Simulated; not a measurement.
Computed results, one entry a study.

```xyz
3
Lattice="3.537 0.000 0.000 -1.769 3.063 0.000 0.000 0.000 27.600" Properties=species:S:1:pos:R:3 subject="Lattice dynamics of GeF2 monolayer (1T)" method="DFT PBEsol, scalar-relativistic, plane waves, PAW" program="unnamed code" settings_of_one_run="cutoff 420 eV, 12×12×1 k-mesh, 6×6×1 q-mesh, fixed occupations" cost="5 runs, 3.4 min in all on 8 threads of Intel Xeon 6975P-C (Granite Rapids), shared host (the runs of this entry)" notes="Values taken over the cell’s volume include its vacuum. The program’s warnings: phonon interpolation lacks quadrupole term, symmetry narrowed by fft grid and vibrations at or below zero. In a sheet or slab the interpolated bending branch near Γ is rough, since the rotational sum rule isn’t imposed. The starting cell was built on a prototype and not taken from a measurement. These are harmonic frequencies at zero temperature: anharmonic shifts, linewidths and thermal expansion are left out." space_group_after_relaxation_within_0p01_a="P-3m1" area_per_atom="3.61 Å²" gap_on_the_k_mesh="2.52 eV" highest_optical_mode_at_the_zone_centre_no_lo_to_term="292 cm⁻¹" lowest_optical_zone_centre_mode="-164 cm⁻¹" largest_born_charge_third_of_the_trace="2.90 e" lowest_mode_on_the_q_mesh_acoustic_modes_at_gamma_apart="-207 cm⁻¹" highest_frequency_on_the_path_or_at_a_solved_wavevector="356 cm⁻¹" imaginary_modes_on_the_6x6x1_q_mesh="yes"
Ge    0.000    0.000   10.000
F     0.000    2.042   10.970
F     1.769    1.021    9.030
```

[Logs are printed without paths, hosts, clocks, repeated set-up lines and the standing remarks that a program may print on its own settings, such as how far it seeks lower states.]

[Hosts, paths, dates, database ids (printed as entryN), source tags and the programs' standing remarks are cut or masked in the printed files.]
